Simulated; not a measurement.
# Calculated records

### PbO (model cell, started as NiAs type): phonons and vibrational spectra

It takes space group P6_3/mmc (No. 194, hexagonal). Conventional cell: a = 3.544 Å, b = 3.544 Å, c = 6.426 Å, α = 90.00°, β = 90.00°, γ = 120.00°. Pb has 6 O at 2.60 Å nearest. Nearest to O lie 6 Pb at 2.60 Å. Farther neighbours and most contacts between anions are not listed.

```
method                                                  : DFT PBEsol, scalar-relativistic, plane waves, PAW
program                                                 : unnamed code
settings of one run                                     : cutoff 420 eV, 12×12×6 k-mesh, 3×3×1 q-mesh, Methfessel-Paxton occupations, smearing width 0.15 eV
cost                                                    : 5 runs, 6.6 min in all on 4 threads of Arm Neoverse V1, shared host (the runs of this entry)
notes                                                   : The structure was built from a prototype and need not be the compound’s stable phase. The program’s warnings: vibrations at or below zero. The q mesh is too sparse to interpolate, so only the solved wavevectors are given. With no gap, or one that is small against the smearing, the frequencies hang on the k mesh and the smearing, most of all near Kohn anomalies. A semilocal functional can close a gap that the real compound would have, so the metallic treatment may be an artefact of the level. Spin-orbit coupling is left out, which can matter for the heavy elements here. [rest of the remark cut]
space group after relaxation (within 0.01 Å)            : P6_3/mmc
volume per atom                                         : 17.5 Å³
electronic character                                    : no gap on this mesh
highest optical mode at the zone centre (no LO-TO term) : 359 cm⁻¹
lowest optical zone-centre mode                         : -187 cm⁻¹
lowest mode on the q mesh (acoustic modes at Γ apart)   : -187 cm⁻¹
imaginary modes on the 3×3×1 q mesh                     : yes
```

Modes are clearly imaginary (beyond 10i cm⁻¹) at 3 of the 3 irreducible wavevectors, most at Γ (187.1i cm⁻¹), so this structure is not a minimum of the energy. The optical modes at Γ span -187 to 359 cm⁻¹ (negative means imaginary).

[Logs are printed without paths, hosts, clocks, repeated set-up lines and the standing remarks that a program may print on its own settings, such as how far it seeks lower states.]

[Hosts, paths, dates, database ids (printed as entryN), source tags and the programs' standing remarks are cut or masked in the printed files.]
